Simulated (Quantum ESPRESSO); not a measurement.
# CH2 on Zr(0001), fcc start, 2x2 cell: photoemission fingerprints, part 2 of 8

Wanted: core-level shifts and unfolded surface bands for CH2 on Zr(0001), fcc start, 2x2 cell.

Quantum ESPRESSO 7.5; DFT, PBE, plane waves, ultrasoft GBRV pseudopotentials, scalar-relativistic.

So far, work function, upper face (eV): step 2 (the clean face: planar potential) 4.16.

## Step 4: Relaxation

System of this step: Zr16H2C. The cell holds 19 atoms: 2 H, 1 C and 16 Zr. Its edges and angles: a = 6.460 Å, b = 6.460 Å, c = 24.525 Å, α = 90.0°, β = 90.0°, γ = 60.0°. It derives from Zr. How the cell was made: adsorbate; added: CH2; site: fcc; coverage 0.25 monolayer; cell: 2x2; on one face. Regions: ad, 3 atoms (2 H and 1 C); L1, 4 atoms (4 Zr); L2, 4 atoms (4 Zr); L3, 4 atoms (4 Zr); rest, 4 atoms (4 Zr). Vacuum lies along c.

Levels and vacuum steps follow bond lengths, so the atoms are relaxed first. 8 atoms are held to stand for the bulk. A dipole correction cancels the field between unlike faces.

relax.in

```
&control
  calculation = 'relax'
  prefix = 'pes'
  outdir = './tmp'
  pseudo_dir = './pp'
  tprnfor = .true.
  nstep = 45
  forc_conv_thr = 0.00117
  tefield = .true.
  dipfield = .true.
/
&system
  ibrav = 0
  nat = 19
  ntyp = 3
  ecutwfc = 40.0
  ecutrho = 200.0
  occupations = 'smearing'
  nbnd = 114
  smearing = 'fd'
  degauss = 0.00367
  edir = 3
  emaxpos = 0.98
  eopreg = 0.04
  eamp = 0.0
/
&electrons
  conv_thr = 1.1e-07
  mixing_beta = 0.3
  electron_maxstep = 120
  mixing_mode = 'local-TF'
/
&ions
/
ATOMIC_SPECIES
H 1.0080 h_pbe_v1.4.uspp.F.UPF
C 12.0110 c_pbe_v1.2.uspp.F.UPF
Zr 91.2240 zr_pbe_v1.uspp.F.UPF
CELL_PARAMETERS angstrom
 6.460000000 0.000000000 0.000000000
 3.230000000 5.594524108 0.000000000
 0.000000000 0.000000000 24.525000000
ATOMIC_POSITIONS crystal
H 0.307555425 0.166666667 0.694189602
H 0.028968447 0.166666667 0.694189602
C 0.168361116 0.166666667 0.668909276
Zr 0.000000000 0.000000000 0.622018349
Zr 0.500000000 0.000000000 0.622018349
Zr 0.000000000 0.500000000 0.622018349
Zr 0.500000000 0.500000000 0.622018349
Zr 0.833333333 0.333333333 0.516615698
Zr 0.333333333 0.333333333 0.516615698
Zr 0.833333333 0.833333333 0.516615698
Zr 0.333333333 0.833333333 0.516615698
Zr 0.000000000 0.000000000 0.411213048 0 0 0
Zr 0.500000000 0.000000000 0.411213048 0 0 0
Zr 0.000000000 0.500000000 0.411213048 0 0 0
Zr 0.500000000 0.500000000 0.411213048 0 0 0
Zr 0.833333333 0.333333333 0.305810398 0 0 0
Zr 0.333333333 0.333333333 0.305810398 0 0 0
Zr 0.833333333 0.833333333 0.305810398 0 0 0
Zr 0.333333333 0.833333333 0.305810398 0 0 0
K_POINTS automatic
6 6 1 0 0 0
```

Started as:

```bash
$ OMP_NUM_THREADS=1 mpirun -n 8 pw.x -nk 4 -in relax.in > relax.out
```

Log:

```text
[banner, memory and clock lines left out]
Program PWSCF v.7.5 starts

          URL

     Presently no symmetry can be used with electric field

     bravais-lattice index     =            0
     lattice parameter (alat)  =      12.2076  a.u.
     unit-cell volume          =    5981.3785 (a.u.)^3
     number of atoms/cell      =           19
     number of atomic types    =            3
     number of electrons       =       198.00
     number of Kohn-Sham states=          114
     kinetic-energy cutoff     =      40.0000  Ry
     charge density cutoff     =     200.0000  Ry
     scf convergence threshold =      1.1E-07
     mixing beta               =       0.3000
     number of iterations used =            8  local-TF  mixing
     energy convergence thresh.=      1.0E-04
     force convergence thresh. =      1.2E-03
     Exchange-correlation= SLA  PW   PBE  PBE
                           (   1   4   3   4   0   0   0)
     nstep                     =           45

     celldm(1)=  12.207631  celldm(2)=   0.000000  celldm(3)=   0.000000
     celldm(4)=   0.000000  celldm(5)=   0.000000  celldm(6)=   0.000000

     crystal axes: (cart. coord. in units of alat)
               a(1) = (   1.000000   0.000000   0.000000 )
               a(2) = (   0.500000   0.866025   0.000000 )
               a(3) = (   0.000000   0.000000   3.796440 )

     reciprocal axes: (cart. coord. in units 2 pi/alat)
               b(1) = (  1.000000 -0.577350  0.000000 )
               b(2) = (  0.000000  1.154701  0.000000 )
               b(3) = (  0.000000  0.000000  0.263405 )

     PseudoPot. # 1 for H  read from file:
     ./pp/h_pbe_v1.4.uspp.F.UPF
     Pseudo is Ultrasoft, Zval =  1.0
     Generated by new atomic code, or converted to UPF format
     Using radial grid of  615 points,  2 beta functions with:
                l(1) =   0
                l(2) =   0
     Q(r) pseudized with  8 coefficients,  rinner =    0.700

     PseudoPot. # 2 for C  read from file:
     ./pp/c_pbe_v1.2.uspp.F.UPF
     Pseudo is Ultrasoft + core correction, Zval =  4.0
     Generated by new atomic code, or converted to UPF format
     Using radial grid of  721 points,  4 beta functions with:
                l(1) =   0
[...]
Q(r) pseudized with  8 coefficients,  rinner =    1.100   1.100   1.100

     PseudoPot. # 3 for Zr read from file:
     ./pp/zr_pbe_v1.uspp.F.UPF
     Pseudo is Ultrasoft + core correction, Zval = 12.0
     Generated by new atomic code, or converted to UPF format
     Using radial grid of  887 points,  6 beta functions with:
[...]
l(5) =   2
                l(6) =   2
     Q(r) pseudized with  6 coefficients,  rinner =    1.200   1.200   1.200
[...]
4.1260   4.1311   4.1988   4.2517   4.3420   4.5531   4.6366   4.6583
     4.6900   4.7398

     the Fermi energy is     3.9016 ev

!    total energy              =   -1599.80297489 Ry
[...]
smearing contrib. (-TS)   =      -0.01605540 Ry
     internal energy E=F+TS    =   -1599.78691949 Ry

     The total energy is F=E-TS. E is the sum of the following terms:
     one-electron contribution =  -10084.44919584 Ry
     hartree contribution      =    5046.19472960 Ry
     xc contribution           =    -288.76455011 Ry
     ewald contribution        =    3727.23203511 Ry
     electric field correction =       0.00006175 Ry

     convergence has been achieved in  13 iterations

[...]
Forces acting on atoms (cartesian axes, Ry/au):

[...]
atom   18 type  3   force =     0.00000650   -0.00040495    0.01978552
     atom   19 type  3   force =    -0.00002355   -0.00020448    0.01965290

     Total force =     0.039437     Total SCF correction =     0.000384
     Energy error            =      6.6E-03 Ry
     Gradient error          =      1.7E-02 Ry/Bohr

     number of scf cycles    =   4
     number of bfgs steps    =   3

     energy             old  =   -1599.7963745143 Ry
     energy             new  =   -1599.8029748882 Ry

     CASE: energy            _new < energy            _old

     new trust radius        =       0.0374888461 bohr
     new conv_thr            =       0.0000000156 Ry

ATOMIC_POSITIONS (crystal)
[...]
Zr               0.8323415062        0.8355282635        0.5167877266
Zr               0.3329095801        0.8340283022        0.5187891111
[...]
Zr               0.8333333330        0.8333333330        0.3058103980    0   0   0
Zr               0.3333333330        0.8333333330        0.3058103980    0   0   0

     XML data file
     NEW-OLD atomic charge density approx. for the potential

     Check: negative core charge=   -0.000001

[...]
per-process dynamical memory:   287.9 Mb

     Self-consistent Calculation

[...]
Computed dipole along edir(3) :
        Dipole                0.1711 Ry au,          0.4349 Debye
        Dipole field          0.0004 Ry au,

        Potential amp.       -0.0320 Ry
        Total length         44.4917 bohr

     total energy              =   -1599.80475260 Ry
     estimated scf accuracy    <       0.00413223 Ry

     iteration #  2     ecut=    40.00 Ry     beta= 0.30
     Davidson diagonalization with overlap
     ethr =  2.09E-06,  avg # of iterations =  1.4

     negative rho (up, down):  9.679E-01 0.000E+00

     Adding external electric field

     Computed dipole along edir(3) :
        Dipole                0.1712 Ry au,          0.4350 Debye
        Dipole field          0.0004 Ry au,

        Potential amp.       -0.0320 Ry
        Total length         44.4917 bohr

     total energy              =   -1599.80456159 Ry
     estimated scf accuracy    <       0.00151760 Ry

     iteration #  3     ecut=    40.00 Ry     beta= 0.30
     Davidson diagonalization with overlap
     ethr =  7.66E-07,  avg # of iterations =  2.1

     negative rho (up, down):  9.679E-01 0.000E+00

     Adding external electric field

     Computed dipole along edir(
```

Run time: 40 min. Hardware: 8 MPI ranks of Arm Neoverse V2, shared host.

The run was cut off at the time limit before the relaxation met all its tests.

[end of part 2 of 8]

[Logs are printed without paths, hosts, clocks, repeated set-up lines and the standing remarks that a program may print on its own settings, such as how far it seeks lower states.]

[Hosts, paths, dates, database ids (printed as entryN), source tags and the programs' standing remarks are cut or masked in the printed files.]

[Maps of the electrostatic potential energy from the unnamed code leave out the sawtooth potential of an applied field or a dipole correction, so their vacuum need not be flat; work functions include it.]
